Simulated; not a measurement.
Entries from a set of simulations; values are calculated unless marked as measured.

**ScBr3 (model cell, started as ReO3 type): phonons and vibrational spectra**

It takes space group Pm-3m (No. 221, cubic). Conventional cell: a = 5.303 Å, b = 5.303 Å, c = 5.303 Å, α = 90.00°, β = 90.00°, γ = 90.00°. Nearest to Sc lie 6 Br at 2.65 Å. Nearest to Br lie 2 Sc at 2.65 Å. Farther neighbours and most contacts between anions are not listed.

- method: DFT PBE, scalar-relativistic, plane waves, PAW
- program: unnamed code
- settings of one run: cutoff 420 eV, 6×6×6 k-mesh, 2×2×2 q-mesh, fixed occupations
- cost: 4 runs, 3.3 min in all on 4 threads of Arm Neoverse V2, shared host (the runs of this entry)
- notes: The structure was built from a prototype and need not be the compound’s stable phase. The program’s warnings: vibrations at or below zero. The starting cell was built on a prototype and not taken from a measurement, so the phase need not exist. With the macroscopic field of the longitudinal modes the top of the zone-centre spectrum lies at 280 cm⁻¹, against 149 cm⁻¹ without it. These are harmonic frequencies at zero temperature: anharmonic shifts, linewidths and thermal expansion are left out.
- space group after relaxation (within 0.01 Å): Pm-3m
- volume per atom: 37.3 Å³
- gap on the k-mesh: 1.90 eV
- highest optical mode at the zone centre (no LO-TO term): 149 cm⁻¹
- top of the zone-centre spectrum with the field: 280 cm⁻¹
- lowest optical zone-centre mode: 44.5 cm⁻¹
- mean high-frequency dielectric constant: 4.34
- mean static dielectric constant: 62.2
- largest Born charge (third of the trace): 5.18 e
- lowest mode on the q mesh (acoustic modes at Γ apart): -33.2 cm⁻¹
- highest frequency on the path or at a solved wavevector: 280 cm⁻¹
- imaginary modes on the 2×2×2 q mesh: yes

Modes are clearly imaginary (beyond 10i cm⁻¹) at 2 of the 4 irreducible wavevectors, most at q = (0, -0.5, -0.5) (33.2i cm⁻¹), so this structure is not a minimum of the energy. Without the field, the optical modes at Γ span 45 to 149 cm⁻¹.

[Hosts, paths, dates, database ids (printed as entryN), source tags and the programs' standing remarks are cut or masked in the printed files.]
